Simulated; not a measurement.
# Moving the knobs of a GW run on SnTe (puckered monolayer (GeS type))

Aim: change settings of a G0W0 run on SnTe (puckered monolayer (GeS type)) and see what moves.

Main program and level: unnamed code; G0W0 on PBE, plane waves, PAW.

In doubt: GW ran without a cut-off Coulomb interaction for the vacuum (step 4), so the values of those runs are not to be relied on.

## 1. The starting structure

The cell holds 4 atoms: 2 Sn and 2 Te. Its edges and angles: a = 4.559 Å, b = 4.562 Å, c = 29.500 Å, α = 90.0°, β = 90.0°, γ = 90.0°. Vacuum lies along c.

Structure file:

```cif
data_structure
_symmetry_space_group_name_H-M 'P 1'
_symmetry_Int_Tables_number 1
_cell_length_a 4.5594
_cell_length_b 4.5617
_cell_length_c 29.5000
_cell_angle_alpha 90.000
_cell_angle_beta 90.000
_cell_angle_gamma 90.000
_cell_volume 613.56
loop_
_atom_site_label
_atom_site_type_symbol
_atom_site_fract_x
_atom_site_fract_y
_atom_site_fract_z
_atom_site_occupancy
Sn1 Sn 0.05531 0.00000 0.54522 1
Te2 Te 0.54469 0.50000 0.55352 1
Sn3 Sn 0.55531 0.50000 0.45478 1
Te4 Te 0.04469 0.00000 0.44648 1
```

The structure was relaxed with PBE. The runs that relaxed it are not among those shown. Spin-orbit coupling is left out unless a step names it. The default PAW set here is soft_2. Its files were made with PBE. The Coulomb interaction is cut off across the vacuum.

## 2. The base run: 4×4×1 mesh, 747 empty bands, screening to 66 eV

Now the one-shot GW correction: screening in the RPA, then the self-energy of the levels asked for.

The input, input.yaml:

```yaml
crystal:
  lattice:
    - [4.5594486497, 0.0, 0.0]
    - [0.0, 4.5616783254, 0.0]
    - [0.0, 0.0, 29.5]
  atoms:
    - { symbol: Sn, position: [0.0553144511, 0.0, 0.5452180727] }
    - { symbol: Te, position: [0.5446855489, 0.5, 0.5535172982] }
    - { symbol: Sn, position: [0.5553144511, 0.5, 0.4547819273] }
    - { symbol: Te, position: [0.0446855489, 0.0, 0.4464827018] }
  periodic: [true, true, false]
kpoints:
  mp_grid: { grid: [4, 4, 1] }
hamiltonian:
  xc: pbe
scf:
  occupations: { method: fixed }
gw:
  n_empty_bands: 747
  ecut_chi: 66.0
  qp_bands: [v2, c2]
  qp_kpoints: band_edges
  screening: { model: contour_deformation }
```

Command:

```console
> dft run input.yaml --threads 3 --pin off --max-ram 92160MiB --backend cuda --events-out ev --progress --plain --runs-dir out --devices 1 --max-vram 13GiB
```

Numbers of over 12 decimals in the logs are rounded to 6 here.

What it wrote:

```text
GPUs: using 1 of 1 available (devices: 1).
Engine: dft, x86_64-unknown-linux-gnu
Pseudopotentials: kind: paw
Pseudopotential: Sn, paw, valence charge 14, recommended cutoff 420 eV (normal), Sn.paw
Pseudopotential: Te, paw, valence charge 16, recommended cutoff 420 eV (normal), Te.paw
Functional definition: PBE
  parameter kappa = 0.804
  parameter beta = 0.066725
  exchange = pbe_x(kappa = kappa, mu = beta*pi^2/3)
  correlation = pbe_c(beta = beta)
device memory: the entry about to start is reckoned to put 4.5 GiB on a device that reports 60.1 GiB free (of which the cap on the GPU budget leaves the run 13.0 GiB)
GPU FFT provider: cuFFT
GPU libraries: cuBLAS 13.8.2, cuFFT 12.4.0, cuSOLVER 12.3.4
Crystal: 4 atoms, lattice volume = 613.563 Å³
Basis set: ecut = 420 eV, 11979 PW (Γ)
Bands: 36, of which v1, the nominal top of the filled ones, is band 30 counted from 1 (29 counted from 0)
Symmetry: 4 space group operations
Space group: Pmn21 (ITA 31), of the structure as read, at distance tolerance 8.5e-5 Å
k-points: 9 of 16 (time reversal used)
Non-local potential: Sn, projectors of the file, l = 0: 2, l = 1: 2, l = 2: 2, l = 3: 2
Non-local potential: Te, projectors of the file, l = 0: 2, l = 1: 2, l = 2: 2, l = 3: 2
PAW form: soft (Blöchl's): semilocal exchange-correlation on the pseudo side does not see the compensation charge
PAW one-centre angular grid: Sn, 590 points (default); XC on 64 Gauss nodes
PAW one-centre angular grid: Te, 590 points (default); XC on 64 Gauss nodes
Initial density: superposition of atomic densities (neutral atoms: chi_scale 0, normalization atom), corrected by the library's trained network
Initial wavefunctions: pseudopotential atomic-orbital guess
GPU buffer pool allocated for 204800 grid points (all kernels)
GPU transforms: local potential and band sums: pruned to the plane-wave sphere, on 32×32×200
Functional: x = pbe(κ = 0.804, μ = 0.219515), c = pbe(β = 0.066725)
SCF iter   1: F=—  HF=-26009.274633 eV  |F-HF|=—  |Δ(HF+E_count)|=         —  Δρ=8.22e-4  dr2=3.65e-2  ethr=1.77e-3  ⟨swp⟩=8.1  Hψ=1411  notcnv=0  defer=30
preconditioner: auto → Resta (q_TF=auto, 1.852 Å⁻¹)  ε∞=1.8  [insulator: Δε(μ)=1.462 eV  Ē_g=7.572 eV  n_scr=60 (ndim 8)  ℏωp=6.7 eV  f_vac=0.748  ε∞_Penn≈1.8  vacuum switching on, ρ_ref=4.2e-3 e/Å³]
SCF iter   2: F=—  HF=-26009.264291 eV  |F-HF|=—  |Δ(HF+E_count)|=   1.03e-2  Δρ=5.13e-4  dr2=3.05e-3  ethr=6.08e-5  ⟨swp⟩=5.1  Hψ=905  notcnv=0  defer=37
SCF iter   3: F=—  HF=-26009.264159 eV  |F-HF|=—  |Δ(HF+E_count)|=   1.32e-4  Δρ=2.10e-4  dr2=8.67e-4  ethr=5.08e-6  ⟨swp⟩=3.7  Hψ=687  notcnv=0  defer=37
SCF iter   4: F=—  HF=-26009.264326 eV  |F-HF|=—  |Δ(HF+E_count)|=   1.67e-4  Δρ=6.22e-5  dr2=5.88e-5  ethr=1.44e-6  ⟨swp⟩=3.0  Hψ=454  notcnv=0  defer=37
[...]
E_aug_tail   = -0.000388  (compensation charges beyond the density's cutoff)
  E_ewald      = 38423.219483
  E_smearing   = -0.000000  (= −TS)
  E_closure    = -0.000000  (closes the sum)
  Σ components = -26009.264331   (vs F -26009.264331, Δ=0.00e0)
--- Band table (eV; the first three rows and the last of 9) ---
  k-point 0: bands = [... 26 lower, -7.1155, -5.9908, -5.9781, -5.1977, -2.7527, -1.2036 (-1.2036°), -0.5580 (-0.5585°), -0.5478 (-0.5509°), ... 2 higher]
  k-point 1: bands = [... 26 lower, -6.4020, -5.6317, -5.3709, -4.8779, -2.8157, -2.2927, -2.2278, -1.3089 (-1.3089°), ... 2 higher]
  k-point 2: bands = [... 26 lower, -5.6029, -5.6029, -4.5613, -4.5613, -3.0575, -3.0575, -3.0284, -3.0284, ... 2 higher]
  k-point 8: bands = [... 26 lower, -7.4980, -7.4980, -6.0648, -6.0648, -1.3992, -1.3992, -0.6972, -0.6972, ... 2 higher]
  ° read free of the cell's end (the report's vacuum.weakly_bound_levels)
--- G₀W₀: contour deformation, 6 samples at zero and on the imaginary axis and 1 off it, 16 q-points, 747 empty bands' worth ---
  eigenvalues of the whole cell's RPA ε∞ on this k-mesh (on a slab, of 1 + 4πα/V) = 1.1898, 7.7723, 7.7740; static W/v taken at q = 0 is 0.344746
  bands read: the sum over 777 bands ends inside a degenerate multiplet in 5 slots, whose members it reads at an even weight; the widest, k=2: bands 777 to 778 (counted from 1) at 1/2 each
  gw.qp_kpoints: band_edges: 6 of 9 stored k-points solved, in 1 pass; an edge of the gap read off the rows below is read off those points alone
    valence top: of the k-points left out ik 7 came nearest to being solved in a further pass, in band 30 (counted from 1, as in the quasiparticle table): it holds the edge there only if its correction is more favourable than any solved in that band by at least 1.324 eV; those differ by 0.110 eV
    conduction bottom: of the k-points left out ik 5 came nearest to being solved in a further pass, in band 32 (counted from 1, as in the quasiparticle table): it holds the edge there only if its correction is more favourable than any solved in that band by at least 1.072 eV; those differ by 0.209 eV
    ik  band        ε_KS         Σx   Σc(E_QP)       V_xc       Z   E_QP_lin       E_QP  E_QP is
     0    29     -5.9781   -14.9178     1.7757   -12.8510  0.6603    -6.2760    -6.2692  root
     0    30     -5.1977   -14.8828     1.4154   -13.1531  0.6807    -5.5179    -5.5120  root
     0    31     -2.7527    -6.0648    -3.2623    -9.4245  0.7049    -2.6549    -2.6554  root
     0    32     -1.2036    -5.0115    -3.7108    -8.6928  0.7076    -1.2331    -1.2332  root
     1    29     -5.3709   -14.6751     1.3177   -13.0446  0.6780    -5.6895    -5.6836  root
     1    30     -4.8779   -14.2907     0.6108   -13.4661  0.6894    -5.0939    -5.0917  root
     1    31     -2.8157    -5.8628    -3.2702    -9.2318  0.7075    -2.7164    -2.7169  root
     1    32     -2.2927    -8.4941    -3.3785   -12.0521  0.6923    -2.1113    -2.1131  root
[...]
6    29     -4.5656   -13.2747     0.1791   -12.8912  0.6959    -4.7719    -4.7700  root
     6    30     -4.5656   -13.2747     0.1791   -12.8912  0.6959    -4.7719    -4.7700  root
     6    31     -3.0577    -8.6083    -3.0491   -11.8012  0.6939    -2.9129    -2.9139  root
     6    32     -3.0577    -8.6083    -3.0491   -11.8012  0.6939    -2.9129    -2.9139  root
[key lines of the parts left out:]
SCF converged after 7 iterations
Free energy (F): -26009.264331 eV
Fermi energy:    -4.535795 eV
```

It took 46 s on 1 × NVIDIA H100 80GB HBM3 (shared by 6 runs) with 3 threads of AMD EPYC 7R13 (Zen 3), shared host; peak memory 3.4 GiB; 72 s of CPU time.

The column dr2 measures how far the density is from self-consistency, as an energy; F and HF (Harris–Foulkes) agree once it is small.

This step gave:

```yaml
bands_summed: 777
plane_waves_in_the_screening_matrix: 731
q_points_in_the_mesh: 16
g0w0_gap_on_the_mesh: 1.843 eV
k_of_the_valence_top: 0.25, 0.25, 0
k_of_the_conduction_bottom: 0, -0.5, 0
starting_gap_on_the_mesh: 1.476 eV
z_at_the_valence_top: 0.6907
z_at_the_conduction_bottom: 0.6948
least_direct_g0w0_gap_on_the_computed_points: 1.851 eV
```

The gap on the mesh goes from 1.48 eV to 1.84 eV, a correction of +0.37 eV. Between the two edge states, bare exchange in place of the xc potential would open the gap by 4.12 eV, and correlation takes back 3.76 eV.

## 3. Variant: taller cell

The cell differs from the one that the last finished run ended in (c 29.500 → 41.500 Å).

The input, input.yaml:

```yaml
crystal:
  lattice:
    - [4.5594486497, 0.0, 0.0]
    - [0.0, 4.5616783254, 0.0]
    - [0.0, 0.0, 41.5]
  atoms:
    - { symbol: Sn, position: [0.0553144511, 0.0, 0.5321429674] }
    - { symbol: Te, position: [0.5446855489, 0.5, 0.5380424168] }
    - { symbol: Sn, position: [0.5553144511, 0.5, 0.4678570326] }
    - { symbol: Te, position: [0.0446855489, 0.0, 0.4619575832] }
  periodic: [true, true, false]
kpoints:
  mp_grid: { grid: [4, 4, 1] }
hamiltonian:
  xc: pbe
scf:
  occupations: { method: fixed }
gw:
  n_empty_bands: 1050
  ecut_chi: 66.0
  qp_bands: [v2, c2]
  qp_kpoints: band_edges
  screening: { model: contour_deformation }
```

What it wrote:

```text
GPUs: using 1 of 1 available (devices: 1).
[...]
GPU FFT provider: cuFFT
GPU libraries: cuBLAS 13.8.2, cuFFT 12.4.0, cuSOLVER 12.3.4
Crystal: 4 atoms, lattice volume = 863.148 Å³
Basis set: ecut = 420 eV, 16891 PW (Γ)
Bands: 36, of which v1, the nominal top of the filled ones, is band 30 counted from 1 (29 counted from 0)
[... 1 set-up line as in the run before ...]
[...]
k-points: 9 of 16 (time reversal used)
[...]
GPU buffer pool allocated for 294912 grid points (all kernels)
[...]
SCF iter   1: F=—  HF=-26009.276113 eV  |F-HF|=—  |Δ(HF+E_count)|=         —  Δρ=7.01e-4  dr2=3.67e-2  ethr=1.77e-3  ⟨swp⟩=7.7  Hψ=1361  notcnv=0  defer=29
[...]
SCF iter   7: F=-26009.264326 eV  HF=-26009.264326 eV  |F-HF|=1.97e-8  |Δ(HF+E_count)|=   3.48e-7  Δρ=3.09e-6  dr2=6.59e-8  ethr=1.67e-10  ⟨swp⟩=20.2  Hψ=2041  notcnv=0
SCF 1 converged in 7 iterations: F = -26009.264326 eV  dr2 = 6.59e-8
[...]
NSCF: frozen V_eff on 9 k-points
[...]
WARN: eigensolver did not converge (k=2): 2 band(s) unlocked after 6 eigensolves, warm-restarted (20 sweeps on the last) at ethr=1.63e-11 eV (storage-precision floor; scheduled 1.00e-12 eV) (lowest unlocked band 1083, counted from 0; max residual 9.08e-5 eV among the unlocked bands, 9.08e-5 eV over every band; other slots of this pass that fall short are told together in one closing line; warning suppressed until the next SCF loop or pass starts)
G₀W₀ screening: q 1/9
[... further progress lines ...]
SCF converged after 7 iterations
Free energy (F): -26009.264326 eV
[...]
° read free of the cell's end (the report's vacuum.weakly_bound_levels)
[...]
band pass: the eigensolver left bands unlocked in 1 slot; of largest residual, k=2: 1 band unlocked, the lowest band 1084 (counted from 1), max residual 9.08e-5 eV over all its bands; `*` marks the rows of those k-points, and any row can be off: every row's sums read bands of every k-point
[...]
0    29     -5.9783   -14.9178     1.7732   -12.8509  0.6602    -6.2787    -6.2718  root
     0    30     -5.1978   -14.8828     1.4132   -13.1530  0.6806    -5.5204    -5.5144  root
     0    31     -2.7528    -6.0648    -3.2639    -9.4246  0.7049    -2.6565    -2.6570  root
     0    32     -1.2038    -5.0115    -3.7119    -8.6928  0.7076    -1.2344    -1.2345  root
     1    29     -5.3711   -14.6751     1.3155   -13.0446  0.6780    -5.6919    -5.6859  root
     1    30     -4.8780   -14.2907     0.6080   -13.4660  0.6893    -5.0969    -5.0946  root
     1    31     -2.8158    -5.8629    -3.2717    -9.2319  0.7075    -2.7180    -2.7185  root
     1    32     -2.2928    -8.4941    -3.3809   -12.0521  0.6923    -2.1140    -2.1157  root
     2    29     -4.5614   -13.2874     0.1828   -12.8965  0.6958    -4.7715    -4.7695  root *
     2    30     -4.5614   -13.2874     0.1828   -12.8965  0.6958    -4.7715    -4.7695  root *
     2    31     -3.0576    -8.7276    -3.0150   -11.8825  0.6948    -2.9168    -2.9178  root *
     2    32     -3.0576    -8.7276    -3.0150   -11.8825  0.6948    -2.9168    -2.9178  root *
[...]
6    29     -4.5658   -13.2746     0.1765   -12.8911  0.6959    -4.7747    -4.7727  root
     6    30     -4.5658   -13.2746     0.1765   -12.8911  0.6959    -4.7747    -4.7727  root
     6    31     -3.0578    -8.6083    -3.0515   -11.8012  0.6939    -2.9154    -2.9164  root
     6    32     -3.0578    -8.6083    -3.0515   -11.8012  0.6939    -2.9154    -2.9164  root
[key lines of the parts left out:]
Fermi energy:    -4.535917 eV
```

Elapsed: 84 s, on 1 × NVIDIA H100 80GB HBM3 (shared by 6 runs) with 3 threads; peak memory 5.4 GiB; 1.8 min of CPU time.

The G0W0 gap on the mesh is 1.843 eV.

Against the base:

```csv
setting,base,variant
empty bands,747,1050
cell height (Å),29.5,41.5
```

```csv
quantity,variant,base
starting gap on the mesh,1.475,1.476
G0W0 gap on the mesh,1.843,1.843
least direct G0W0 gap on the computed points,1.852,1.851
Z at the valence top,0.691,0.691
Z at the conduction bottom,0.695,0.695
```

## 4. Variant: repeated sheets, Coulomb interaction not cut

The cell differs from the one that the last finished run ended in (c 41.500 → 27.200 Å).

The input, input.yaml:

```yaml
crystal:
  lattice:
    - [4.5594486497, 0.0, 0.0]
    - [0.0, 4.5616783254, 0.0]
    - [0.0, 0.0, 27.2]
  atoms:
    - { symbol: Sn, position: [0.0553144511, 0.0, 0.5490416598] }
    - { symbol: Te, position: [0.5446855489, 0.5, 0.5580426579] }
    - { symbol: Sn, position: [0.5553144511, 0.5, 0.4509583402] }
    - { symbol: Te, position: [0.0446855489, 0.0, 0.4419573421] }
  periodic: [true, true, true]
kpoints:
  mp_grid: { grid: [4, 4, 1] }
hamiltonian:
  xc: pbe
scf:
  occupations: { method: fixed }
gw:
  n_empty_bands: 688
  ecut_chi: 66.0
  qp_bands: [v2, c2]
  qp_kpoints: band_edges
  screening: { model: contour_deformation }
```

What it wrote:

```text
GPUs: using 1 of 1 available (devices: 1).
[...]
GPU FFT provider: cuFFT
GPU libraries: cuBLAS 13.8.2, cuFFT 12.4.0, cuSOLVER 12.3.4
Crystal: 4 atoms, lattice volume = 565.726 Å³
Basis set: ecut = 420 eV, 11067 PW (Γ)
Bands: 36, of which v1, the nominal top of the filled ones, is band 30 counted from 1 (29 counted from 0)
[... 1 set-up line as in the run before ...]
[...]
k-points: 9 of 16 (time reversal used)
[...]
GPU buffer pool allocated for 196608 grid points (all kernels)
[...]
SCF iter   1: F=—  HF=-26009.273422 eV  |F-HF|=—  |Δ(HF+E_count)|=         —  Δρ=8.60e-4  dr2=3.57e-2  ethr=1.77e-3  ⟨swp⟩=5.8  Hψ=1174  notcnv=0  defer=28
[...]
SCF iter   7: F=-26009.264336 eV  HF=-26009.264336 eV  |F-HF|=5.22e-8  |Δ(HF+E_count)|=   3.30e-7  Δρ=2.87e-6  dr2=6.31e-8  ethr=1.67e-10  ⟨swp⟩=13.8  Hψ=1586  notcnv=0
SCF 1 converged in 7 iterations: F = -26009.264336 eV  dr2 = 6.31e-8
[...]
G₀W₀ screening: q 1/9
[... further progress lines ...]
SCF converged after 7 iterations
Free energy (F): -26009.264336 eV
[...]
Internal energy: -26009.264336 eV  (E = F + TS)
E sigma→0 (E₀):  -26009.264336 eV
Fermi energy:    -1.564445 eV
[...]
--- Band table (eV; the first three rows and the last of 9) ---
  k-point 0: bands = [... 26 lower, -4.1441, -3.0195, -3.0068, -2.2264, 0.2186, 1.7677, 2.4123, 2.4186, ... 2 higher]
  k-point 1: bands = [... 26 lower, -3.4307, -2.6604, -2.3996, -1.9066, 0.1556, 0.6787, 0.7436, 1.6624, ... 2 higher]
  k-point 2: bands = [... 26 lower, -2.6315, -2.6315, -1.5899, -1.5899, -0.0861, -0.0861, -0.0571, -0.0571, ... 2 higher]
  k-point 8: bands = [... 26 lower, -4.5267, -4.5267, -3.0935, -3.0935, 1.5721, 1.5721, 2.2742, 2.2742, ... 2 higher]
[...]
0    29     -3.0068   -14.9345     1.8176   -12.8510  0.6633    -3.2775    -3.2727  root
     0    30     -2.2264   -14.9314     1.4726   -13.1530  0.6838    -2.5372    -2.5321  root
     0    31      0.2186    -6.0212    -3.3025    -9.4243  0.7081     0.3196     0.3191  root
     0    32      1.7677    -5.0115    -3.7332    -8.6928  0.7112     1.7160     1.7158  root
     1    29     -2.3996   -14.7184     1.3726   -13.0446  0.6812    -2.7057    -2.7007  root
     1    30     -1.9066   -14.3150     0.6595   -13.4661  0.6927    -2.0976    -2.0960  root
     1    31      0.1556    -5.8162    -3.3116    -9.2317  0.7108     0.2599     0.2594  root
     1    32      0.6787    -8.4932    -3.3961   -12.0522  0.6958     0.8429     0.8416  root
[...]
6    29     -1.5943   -13.3144     0.2345   -12.8912  0.6994    -1.7844    -1.7829  root
     6    30     -1.5943   -13.3144     0.2345   -12.8912  0.6994    -1.7844    -1.7829  root
     6    31     -0.0863    -8.5961    -3.0721   -11.8012  0.6974     0.0475     0.0467  root
     6    32     -0.0863    -8.5961    -3.0721   -11.8012  0.6974     0.0475     0.0467  root
```

The job ended after 58 s (1 × NVIDIA H100 80GB HBM3 (shared by 6 runs) with 3 threads; peak memory 3 GiB).

Against the base:

```csv
setting,base,variant
empty bands,747,688
cell height (Å),29.5,27.2
Coulomb cut-off,across the vacuum,none
```

```csv
quantity,variant,base
starting gap on the mesh,1.475,1.476
G0W0 gap on the mesh,1.812,1.843
least direct G0W0 gap on the computed points,1.827,1.851
Z at the valence top,0.694,0.691
Z at the conduction bottom,0.697,0.695
```

## 5. Results

| Quantity | Value |
| --- | --- |
| base | 1.84 eV, 46 s |
| taller cell | 1.84 eV, 84 s |
| repeated sheets, Coulomb interaction not cut | 1.81 eV, 58 s |

Taller cell: the gap moves by +0.0004 eV. The variant differs from the base in empty bands and cell height together, so the change can't be laid to one of them. Repeated sheets, Coulomb interaction not cut: the gap moves by −0.03 eV; such settings are too crude to quote. The variant differs from the base in empty bands, cell height and Coulomb cut-off together, so the change can't be laid to one of them. All runs here use a coarse mesh and modest cutoffs; they test settings and are not final values. The mesh in the plane is coarse for a sheet; gap and any exciton binding can still move on denser ones. The many-body steps are scalar-relativistic: spin-orbit coupling is not in them.

[Paths, hosts, dates, memory and timing lines, banners, echoed tables and standing remarks are left out of the program output.]

[Logs are printed without paths, hosts, clocks, repeated set-up lines and the standing remarks that a program may print on its own settings, such as how far it seeks lower states.]

[Runs of the session that timed out or met a known fault of the program may be left out.]

[Cells called generated may have been cut or substituted from an entry of the Crystallography Open Database or the Materials Project.]

[Hosts, paths, dates, database ids (printed as entryN), source tags and the programs' standing remarks are cut or masked in the printed files.]
